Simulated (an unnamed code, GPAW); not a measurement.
# Polarising 1T-PdSTe monolayer with a field along the normal

The dipole of the cell at several fields, atoms fixed. What does the strongest field give, and what length does the slope stand for?

How it was computed: GPAW 26.7.0, plane waves (400 eV), PAW setups, PBE, 9×9 mesh, a dipole layer in the vacuum; geometry relaxed without an applied field with the unnamed code. The cell's area is 12.49 Å², and e/ε0 = 180.95 V Å.

Results, with one row withheld:

| field (V/Å) | dipole (e Å) |
| --- | --- |
| −0.2 | −0.1707 |
| −0.1 | −0.1361 |
| −0.05 | −0.1188 |
| 0.05 | −0.0842 |
| 0.1 | −0.0668 |
| 0.2 | −0.0321 |
| 0.3 | ? |

**Question.** What is the dipole at 0.3 V/Å?

Worked answer. A line through the 6 points has the slope α = 0.346 e Å per V/Å and the intercept p₀ = −0.1014 e Å (r.m.s. residual 4.3e−05). At 0.3 V/Å it gives p = −0.1014 + 0.346 × 0.3 = 0.0025 e Å; the run gives 0.0028 e Å, so the response stays linear to 0.3 % of the induced part. Dividing by ε0 and the area: α/(ε0 A) = 0.346 × 180.95 / 12.49 = 5.02 Å, against 2.62 Å between the outer nuclei.

Caveats: This is the electronic response alone; ions that move would add to it in polar layers. No run was spin-polarised, so magnetic states weren't tested. Spin-orbit coupling is left out, which matters for the heavier atoms here.

Measured cost of this study's runs, whether or not they are used above (PBE, TePdS, 3 atoms), on shared hosts:

| program | run | k-mesh | cutoff | hardware | runs | wall time |
| --- | --- | --- | --- | --- | --- | --- |
| unnamed code | cell relaxation | 9×9×1 | 420 eV | 4 threads of Intel Xeon Platinum 8488C (Sapphire Rapids) | 1 | 11 s |
